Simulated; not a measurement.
**How settings change the result for random rock-salt alloy of CaS and PbS (64 atoms)**

Aim: see how far forces, energy, pressure and gap of random rock-salt alloy of CaS and PbS (64 atoms) move when the settings change, and what each change costs. A setting counts as converged where the r.m.s. difference of forces stays under 1 % of the r.m.s. force.

Method: Kohn-Sham DFT, PBE, PAW (set soft_2), plane waves.

## Step 1: The structure

The cell holds 64 atoms: 24 Pb, 32 S and 8 Ca. Its edges and angles: a = 11.749 Å, b = 11.749 Å, c = 11.749 Å, α = 90.0°, β = 90.0°, γ = 90.0°. It derives from CaS (rock-salt) and PbS, repeated 2×2×2. Rock-salt CaS, 2 x 2 x 2 conventional cells, 24 of 32 Ca sites given to Pb at random (x = 0.750), lattice by Vegard's rule (a = 5.875 Å); not relaxed, displaced by a Gaussian of 0.02 Å.

Limits known from the start: The host structure and its lattice constant were typed by rule, without a check against the phase diagram. Only the Γ point is sampled in the main run, in a cell whose shortest periodic width is 12 Å. The levels lack spin–orbit coupling, which is large for the heavy elements here.

## Step 2: Plane-wave single point

This run is the reference for what follows, at a cutoff of 420 eV.

File input.yaml:

```yaml
crystal:
  lattice:
    - [11.749, 0.0, 0.0]
    - [0.0, 11.749, 0.0]
    - [0.0, 0.0, 11.749]
  atoms:
    - { symbol: Pb, position: [0.00094, 0.00448, 0.00047] }
    - { symbol: S, position: [0.25056, 0.00283, 0.99927] }
    - { symbol: Pb, position: [0.99971, 0.25121, 0.24905] }
    - { symbol: S, position: [0.25226, 0.24835, 0.24746] }
    - { symbol: Ca, position: [0.24919, 0.999, 0.25237] }
    - { symbol: S, position: [0.99996, 0.99994, 0.24787] }
    - { symbol: Pb, position: [0.24808, 0.24858, 0.00026] }
    - { symbol: S, position: [0.00119, 0.24891, 0.00081] }
    - { symbol: Pb, position: [0.00224, 0.00012, 0.49936] }
    - { symbol: S, position: [0.24726, 0.99754, 0.49762] }
    - { symbol: Pb, position: [0.99843, 0.24934, 0.75013] }
    - { symbol: S, position: [0.24649, 0.24996, 0.74903] }
    - { symbol: Ca, position: [0.2504, 0.00162, 0.74655] }
    - { symbol: S, position: [0.99889, 0.99974, 0.74991] }
    - { symbol: Pb, position: [0.25169, 0.25071, 0.50042] }
    - { symbol: S, position: [0.00102, 0.25008, 0.5012] }
    - { symbol: Pb, position: [0.00041, 0.4969, 0.00127] }
    - { symbol: S, position: [0.24846, 0.50141, 0.99706] }
    - { symbol: Pb, position: [0.99694, 0.74821, 0.25051] }
    - { symbol: S, position: [0.25243, 0.74838, 0.25106] }
    - { symbol: Pb, position: [0.24897, 0.4991, 0.2516] }
    - { symbol: S, position: [0.00379, 0.49951, 0.25177] }
    - { symbol: Pb, position: [0.25041, 0.75161, 0.99925] }
    - { symbol: S, position: [0.99945, 0.75395, 0.00067] }
    - { symbol: Pb, position: [0.99782, 0.49968, 0.497] }
    - { symbol: S, position: [0.25465, 0.499, 0.50016] }
    - { symbol: Pb, position: [0.99895, 0.74961, 0.75225] }
    - { symbol: S, position: [0.24695, 0.75097, 0.74951] }
    - { symbol: Pb, position: [0.25064, 0.49866, 0.75006] }
    - { symbol: S, position: [0.99837, 0.4972, 0.74821] }
    - { symbol: Ca, position: [0.25007, 0.75084, 0.49928] }
    - { symbol: S, position: [0.9998, 0.75026, 0.50004] }
    - { symbol: Ca, position: [0.50171, 0.00122, 0.99954] }
    - { symbol: S, position: [0.74809, 0.9988, 0.99984] }
    - { symbol: Pb, position: [0.49903, 0.24826, 0.25105] }
    - { symbol: S, position: [0.74997, 0.25114, 0.24884] }
    - { symbol: Pb, position: [0.74793, 0.0006, 0.25096] }
    - { symbol: S, position: [0.50004, 0.001, 0.24821] }
    - { symbol: Pb, position: [0.74864, 0.2499, 0.00122] }
    - { symbol: S, position: [0.4984, 0.25107, 0.00208] }
    - { symbol: Ca, position: [0.50017, 0.99893, 0.49743] }
    - { symbol: S, position: [0.75146, 0.99789, 0.5009] }
    - { symbol: Pb, position: [0.49897, 0.24866, 0.75125] }
    - { symbol: S, position: [0.75256, 0.25096, 0.75196] }
    - { symbol: Pb, position: [0.74825, 0.0007, 0.75104] }
    - { symbol: S, position: [0.50029, 0.00046, 0.7483] }
    - { symbol: Ca, position: [0.74795, 0.25115, 0.49954] }
    - { symbol: S, position: [0.49789, 0.25044, 0.49883] }
    - { symbol: Ca, position: [0.50129, 0.49794, 0.99864] }
    - { symbol: S, position: [0.75092, 0.4999, 0.00086] }
    - { symbol: Pb, position: [0.5013, 0.75021, 0.25206] }
    - { symbol: S, position: [0.74852, 0.74965, 0.24863] }
    - { symbol: Pb, position: [0.74818, 0.49694, 0.24977] }
    - { symbol: S, position: [0.49624, 0.50329, 0.24817] }
    - { symbol: Pb, position: [0.75368, 0.74832, 0.00292] }
    - { symbol: S, position: [0.49888, 0.75057, 0.00213] }
    - { symbol: Pb, position: [0.49972, 0.50082, 0.50086] }
    - { symbol: S, position: [0.752, 0.49924, 0.49937] }
    - { symbol: Ca, position: [0.50231, 0.7497, 0.74989] }
    - { symbol: S, position: [0.75098, 0.74827, 0.74941] }
    - { symbol: Pb, position: [0.75247, 0.49989, 0.74783] }
    - { symbol: S, position: [0.50093, 0.5006, 0.74792] }
    - { symbol: Pb, position: [0.74896, 0.75221, 0.49997] }
    - { symbol: S, position: [0.50123, 0.74737, 0.50004] }
kpoints:
  mp_grid: { grid: [1, 1, 1] }
hamiltonian:
  xc: pbe
scf:
  occupations: { method: gaussian, width: 0.05 }
output:
  forces: true
  stress: true
  populations: true
  dos:
    method: { smearing: { sigma: 0.08 } }
    de: 0.1
    projected: { site_lists: { Ca: [Ca], Pb: [Pb], S: [S] } }
  eigenvalues: true
  write_density: true
  write_potential: true
  volumetric_format: npy
```

Launch:

```sh
$ dft run input.yaml --threads 4 --pin off --max-ram 8192MiB --backend cpu --events-out ev --progress --plain --runs-dir out
```

Numbers of over 12 decimals in the logs are rounded to 6 here.

Log:

```text
Engine: dft, aarch64-unknown-linux-gnu
Pseudopotentials: kind: paw
Pseudopotential: Pb, paw, valence charge 14, recommended cutoff 420 eV (normal), Pb.paw
Pseudopotential: S, paw, valence charge 6, recommended cutoff 420 eV (normal), S.paw
Pseudopotential: Ca, paw, valence charge 10, recommended cutoff 420 eV (normal), Ca.paw
Functional definition: PBE
  parameter kappa = 0.804
  parameter beta = 0.066725
  exchange = pbe_x(kappa = kappa, mu = beta*pi^2/3)
  correlation = pbe_c(beta = beta)
Crystal: 64 atoms, lattice volume = 1621.820 Å³
Basis set: ecut = 420 eV, 31559 PW (Γ), exchange–correlation on 160×160×160 points (8 copies of the dense FFT grid, shifted against one another)
Bands: 368, of which v1, the nominal top of the filled ones, is band 304 counted from 1 (303 counted from 0)
Symmetry: 1 space group operations
Space group: P1 (ITA 1), of the structure as read, at distance tolerance 1.2e-4 Å
k-points: 1
Non-local potential: Pb, projectors of the file, l = 0: 2, l = 1: 2, l = 2: 2, l = 3: 2
Non-local potential: S, projectors of the file, l = 0: 2, l = 1: 2, l = 2: 2
Non-local potential: Ca, projectors of the file, l = 0: 3, l = 1: 2, l = 2: 2
PAW form: soft (Blöchl's): semilocal exchange-correlation on the pseudo side does not see the compensation charge
PAW one-centre angular grid: Pb, 590 points (default); XC on 64 Gauss nodes
PAW one-centre angular grid: S, 110 points (default); XC on 64 Gauss nodes
PAW one-centre angular grid: Ca, 110 points (default); XC on 64 Gauss nodes
Initial density: superposition of atomic densities (neutral atoms: chi_scale 0, normalization atom), corrected by the library's trained network
Initial wavefunctions: pseudopotential atomic-orbital guess
Functional: x = pbe(κ = 0.804, μ = 0.219515), c = pbe(β = 0.066725)
SCF iter   1: F=—  HF=-329204.301436 eV  |F-HF|=—  |Δ(HF+E_count)|=         —  Δρ=5.84e-3  dr2=8.01e-1  ethr=1.77e-3  ⟨swp⟩=10.0  Hψ=1913  notcnv=0  defer=20
preconditioner: auto → Resta (q_TF=auto, 2.317 Å⁻¹)  ε∞=3.5  [insulator: Δε(μ)=0.816 eV  Ē_g=14.115 eV  σ=0.050 eV  W_gap=1.00  n_scr=340 (ndim 8)  ℏωp=22.4 eV  f_vac=0.000  D(μ)=0.00/eV (n_scr^D=0)  ε∞_Penn≈3.5]
SCF iter   2: F=—  HF=-329204.147320 eV  |F-HF|=—  |Δ(HF+E_count)|=   1.54e-1  Δρ=2.70e-3  dr2=1.12e-1  ethr=1.32e-4  ⟨swp⟩=2.0  Hψ=454  notcnv=0  defer=60
SCF iter   3: F=—  HF=-329204.136472 eV  |F-HF|=—  |Δ(HF+E_count)|=   1.08e-2  Δρ=9.47e-4  dr2=1.68e-2  ethr=1.84e-5  ⟨swp⟩=2.0  Hψ=405  notcnv=0  defer=60
SCF iter   4: F=—  HF=-329204.136243 eV  |F-HF|=—  |Δ(HF+E_count)|=   2.29e-4  Δρ=2.08e-4  dr2=1.59e-3  ethr=2.76e-6  ⟨swp⟩=2.0  Hψ=428  notcnv=0  defer=60
SCF iter   5: F=—  HF=-329204.136335 eV  |F-HF|=—  |Δ(HF+E_count)|=   9.20e-5  Δρ=7.42e-5  dr2=1.16e-4  ethr=2.61e-7  ⟨swp⟩=2.0  Hψ=450  notcnv=0  defer=60
SCF iter   6: F=—  HF=-329204.136327 eV  |F-HF|=—  |Δ(HF+E_count)|=   7.08e-6  Δρ=2.45e-5  dr2=2.57e-5  ethr=1.91e-8  ⟨swp⟩=2.0  Hψ=460  notcnv=0  defer=60
SCF iter   7: F=—  HF=-329204.138711 eV  |F-HF|=—  |Δ(HF+E_count)|=   2.38e-3  Δρ=8.17e-6  dr2=1.83e-6  ethr=4.22e-9  ⟨swp⟩=2.0  Hψ=612  notcnv=0  defer=60
SCF iter   8: F=—  HF=-329204.138712 eV  |F-HF|=—  |Δ(HF+E_count)|=   8.99e-7  Δρ=3.12e-6  dr2=2.76e-7  ethr=3.01e-10  ⟨swp⟩=2.0  Hψ=488  notcnv=0  defer=60
SCF iter   9: F=-329204.138712 eV  HF=-329204.138712 eV  |F-HF|=5.72e-8  |Δ(HF+E_count)|=   2.23e-7  Δρ=1.38e-6  dr2=9.29e-8  ethr=1.64e-11  ⟨swp⟩=19.0  Hψ=3268  notcnv=0
SCF 1 converged in 9 iterations: F = -329204.138712 eV  dr2 = 9.29e-8
  greatest PAW one-centre occupation: 0.995 electrons in one spin orbital (limit 2), on the Ca atom at site 58 (counted from 0), in its partial waves of l = 0
SCF converged after 9 iterations
Free energy (F): -329204.138712 eV
Harris-Foulkes:  -329204.138712 eV  (|F-HF|=5.72e-8)
Internal energy: -329204.138712 eV  (E = F + TS)
E sigma→0 (E₀):  -329204.138712 eV
Fermi energy:    8.573023 eV
--- Per-component energies (eV) ---
  E_band       = -2384.622933
  E_kinetic    = 12568.717809
  E_local      = -36562.393039  (includes V_loc(G=0)·N_el)
  E_nonlocal   = 9815.084169
  E_hartree    = 13883.207778
  E_xc         = -9551.063996
  E_vxc        = -7400.229492  (∫ρ·V_xc dr)
  E_paw        = -275731.865261  (= ΣΔE_a)
  E_vpaw       = -8572.205072  (= ΣTr[D̂ρ^β])
  E_aug_tail   = 0.001207  (compensation charges beyond the density's cutoff)
  E_ewald      = -43625.827378
  E_smearing   = -0.000000  (= −TS)
  E_closure    = 0.000000  (closes the sum)
  Σ components = -329204.138712   (vs F -329204.138712, Δ=0.00e0)
--- Forces (eV/Å), atoms counted from 1 ---
  atom   1  Pb    -0.05073138    -0.21509353    -0.00896768
  atom   2  S      0.32617803    -0.04874938    -0.01865960
  atom   3  Pb     0.02735816    -0.06071333     0.07537247
  atom   4  S     -0.07757049    -0.32403615    -0.08154222
  atom   5  Ca    -0.03593947     0.02840908    -0.24404235
  atom   6  S      0.27886251    -0.00214290     0.11139872
  atom   7  Pb     0.04648655     0.08834312     0.02651456
  atom   8  S      0.00020490     0.18394131     0.10522001
  atom   9  Pb    -0.16759791    -0.01931650     0.01313865
  atom  10  S      0.60199191    -0.33575826     0.08858567
  atom  11  Pb    -0.00734294     0.08587816    -0.04716038
  atom  12  S      0.23004723    -0.31596856     0.08535333
  atom  13  Ca    -0.17887022    -0.01713503     0.16298702
  atom  14  S      0.28935138    -0.00997041    -0.11364274
[...]
atom  63  Pb     0.24380696    -0.12910528     0.03740086
  atom  64  S     -0.49134395     0.61798586     0.49131893
  max |Σ_I F_I| component: 2.77e-4 eV/Å
--- Stress (GPa, compression-positive) ---
        3.340248       0.011848      -0.007096
        0.011848       3.907556       0.009468
       -0.007096       0.009468       4.439573
  P = ⅓ Tr σ = 3.8958 GPa (38.958 kbar)
--- Band table (eV) ---
  k-point 0: bands = ["-32.7475", "-32.6469", "-32.6309", "-32.5619", [... 352 levels ...], "11.8863", "11.8963", "11.9500", "11.9723", "12.0246", "12.0395", "12.0974", "12.1549", "12.1824", "12.2127", "12.2260", "12.2495"]
--- Löwdin populations: 64 sites ---
  site symbol       q [e]
     0     Pb     13.4659
     1      S      6.8636
     2     Pb     13.4225
[...]
63      S      6.8089
  spilling = 0.006323 (of n_electrons = 608.000000)
```

Run time: 48 s. Hardware: 4 threads of Arm Neoverse V2, shared host; peak memory 1.9 GiB; 1.7 min of CPU time.

Reading the cycles: dr2 is the Hartree energy of the density residual (eV), the measure of convergence; HF is the Harris–Foulkes estimate of the energy, which meets the free energy F at convergence.

The run gave:

```
free energy                                      : -329204.1387 eV
free energy per atom                             : -5143.8147 eV/atom
SCF cycles                                       : 9
pressure                                         : 3.896 GPa
r.m.s. force component                           : 0.2067 eV/Å
longest force                                    : 0.9299 eV/Å
Fermi energy                                     : 8.573 eV
gap (highest filled to lowest empty level) : 0.7693 eV
spilling of the projection                       : 0.006323
```

The r.m.s. force component of 0.21 eV/Å and the pressure of 3.9 GPa set the scale for the differences below.

## Step 3: Norm-conserving potentials (925 eV)

The potentials are swapped, which tests an error that a higher cutoff doesn't remove. Both sets freeze the same number of core electrons. Besides, the cutoff goes from 420 to 925 eV.

This step: Kohn-Sham DFT, PBE, norm-conserving pseudopotentials, plane waves.

input.yaml: that of step 2 with these lines changed.

```diff
@@ -11,2 +11,3 @@
   xc: pbe
+  pseudopotentials: { kind: nc }
 scf:
@@ -22,4 +23 @@
   eigenvalues: true
-  write_density: true
-  write_potential: true
-  volumetric_format: npy
```

Log:

```text
[...]
Crystal: 64 atoms, lattice volume = 1621.820 Å³
Basis set: ecut = 925.187132 eV, 103719 PW (Γ), exchange–correlation on 240×240×240 points (8 copies of the dense FFT grid, shifted against one another)
Bands: 368, of which v1, the nominal top of the filled ones, is band 304 counted from 1 (303 counted from 0)
Symmetry: 1 space group operations
[...]
k-points: 1
[...]
SCF iter   1: F=—  HF=-72290.091293 eV  |F-HF|=—  |Δ(HF+E_count)|=         —  Δρ=1.76e-1  dr2=3.25e3  ethr=3.10e-3  ⟨swp⟩=46.0  Hψ=7046  notcnv=0  defer=35
[...]
SCF iter  14: F=—  HF=-72170.901459 eV  |F-HF|=—  |Δ(HF+E_count)|=   5.73e-8  Δρ=2.56e-6  dr2=1.16e-7  ethr=2.32e-10  ⟨swp⟩=4.0  Hψ=914  notcnv=0  defer=60
SCF iter  15: F=-72170.901459 eV  HF=-72170.901459 eV  |F-HF|=7.36e-9  |Δ(HF+E_count)|=   2.90e-8  Δρ=9.51e-7  dr2=1.83e-8  ethr=1.64e-11  ⟨swp⟩=60.0  Hψ=7517  notcnv=0
SCF 1 converged in 15 iterations: F = -72170.901459 eV  dr2 = 1.83e-8
SCF converged after 15 iterations
Free energy (F): -72170.901459 eV
[...]
Internal energy: -72170.901459 eV  (E = F + TS)
E sigma→0 (E₀):  -72170.901459 eV
Fermi energy:    8.786317 eV
[...]
Σ components = -72170.901459   (vs F -72170.901459, Δ=0.00e0)
--- Forces (eV/Å), atoms counted from 1 ---
  atom   1  Pb    -0.05023855    -0.21553947    -0.00938478
  atom   2  S      0.32859155    -0.04927465    -0.01875385
  atom   3  Pb     0.02765165    -0.06131265     0.07585563
  atom   4  S     -0.07831173    -0.32673761    -0.08036428
[...]
atom  64  S     -0.49341372     0.62030597     0.49349778
  max |Σ_I F_I| component: 5.52e-5 eV/Å
--- Stress (GPa, compression-positive) ---
        3.341625       0.011774      -0.007100
        0.011774       3.907663       0.009452
       -0.007100       0.009452       4.439496
  P = ⅓ Tr σ = 3.8963 GPa (38.963 kbar)
--- Band table (eV) ---
[...]
--- Löwdin populations: 64 sites ---
  site symbol       q [e]
     0     Pb     13.5118
     1      S      6.8365
     2     Pb     13.4663
[...]
63      S      6.7797
  spilling = 0.006443 (of n_electrons = 608.000000)
```

Wall time 4.4 min (4 threads); peak memory 4.8 GiB.

Forces differ from the reference by 1.2 meV/Å r.m.s., 0.56 % of their size. It took 4.4 min and 15 cycles; the reference's time can't be set against it, since the two runs asked for unlike analyses.

## Step 4: Functional PBEsol

PBEsol restores the gradient expansion of exchange for slowly varying densities and usually gives shorter bonds in solids than PBE.

This step: Kohn-Sham DFT, PBEsol, PAW (set soft_2), plane waves.

input.yaml: that of step 3 with these lines changed.

```diff
@@ -10,4 +10,3 @@
 hamiltonian:
-  xc: pbe
-  pseudopotentials: { kind: nc }
+  xc: pbesol
 scf:
@@ -19,3 +18,3 @@
   dos:
-    method: { smearing: { sigma: 0.08 } }
+    method: { smearing: { sigma: 0.15 } }
     de: 0.1
```

Log:

```text
[...]
Crystal: 64 atoms, lattice volume = 1621.820 Å³
Basis set: ecut = 420 eV, 31559 PW (Γ), exchange–correlation on 160×160×160 points (8 copies of the dense FFT grid, shifted against one another)
Bands: 368, of which v1, the nominal top of the filled ones, is band 304 counted from 1 (303 counted from 0)
Symmetry: 1 space group operations
[...]
k-points: 1
[...]
SCF iter   1: F=—  HF=-324835.251973 eV  |F-HF|=—  |Δ(HF+E_count)|=         —  Δρ=5.51e-3  dr2=6.82e-1  ethr=1.77e-3  ⟨swp⟩=10.0  Hψ=1893  notcnv=0  defer=20
[...]
SCF iter   8: F=—  HF=-324835.120451 eV  |F-HF|=—  |Δ(HF+E_count)|=   9.68e-7  Δρ=3.88e-6  dr2=6.90e-7  ethr=2.74e-10  ⟨swp⟩=2.0  Hψ=583  notcnv=0  defer=60
SCF iter   9: F=-324835.120451 eV  HF=-324835.120451 eV  |F-HF|=1.41e-8  |Δ(HF+E_count)|=   3.38e-9  Δρ=1.02e-6  dr2=3.54e-8  ethr=1.64e-11  ⟨swp⟩=12.0  Hψ=2187  notcnv=0
SCF 1 converged in 9 iterations: F = -324835.120451 eV  dr2 = 3.54e-8
[...]
SCF converged after 9 iterations
Free energy (F): -324835.120451 eV
[...]
Internal energy: -324835.120451 eV  (E = F + TS)
E sigma→0 (E₀):  -324835.120451 eV
Fermi energy:    8.385710 eV
[...]
Σ components = -324835.120451   (vs F -324835.120451, Δ=0.00e0)
--- Forces (eV/Å), atoms counted from 1 ---
  atom   1  Pb    -0.05487830    -0.20412324    -0.00114227
  atom   2  S      0.25541736    -0.03597549    -0.01607870
  atom   3  Pb     0.02480612    -0.04992333     0.06335778
  atom   4  S     -0.06460326    -0.25111231    -0.10455152
[...]
atom  64  S     -0.42759209     0.54834074     0.42538505
  max |Σ_I F_I| component: 1.34e-4 eV/Å
--- Stress (GPa, compression-positive) ---
        0.417884       0.012452      -0.007925
        0.012452       1.001515       0.010667
       -0.007925       0.010667       1.539589
  P = ⅓ Tr σ = 0.9863 GPa (9.863 kbar)
--- Band table (eV) ---
[...]
--- Löwdin populations: 64 sites ---
  site symbol       q [e]
     0     Pb     13.4993
     1      S      6.8361
     2     Pb     13.4560
[...]
63      S      6.7810
  spilling = 0.006515 (of n_electrons = 608.000000)
```

Run time: 44 s. Hardware: 4 threads; peak memory 1.9 GiB; 1.7 min of CPU time.

Forces differ from the reference by 31 meV/Å r.m.s., 15 % of their size; the pressure by -2.9 GPa and the gap by -0.10 eV.

(Continued in part 2 of 3.)

[Logs are printed without paths, hosts, clocks, repeated set-up lines and the standing remarks that a program may print on its own settings, such as how far it seeks lower states.]

[Hosts, paths, dates, database ids (printed as entryN), source tags and the programs' standing remarks are cut or masked in the printed files.]
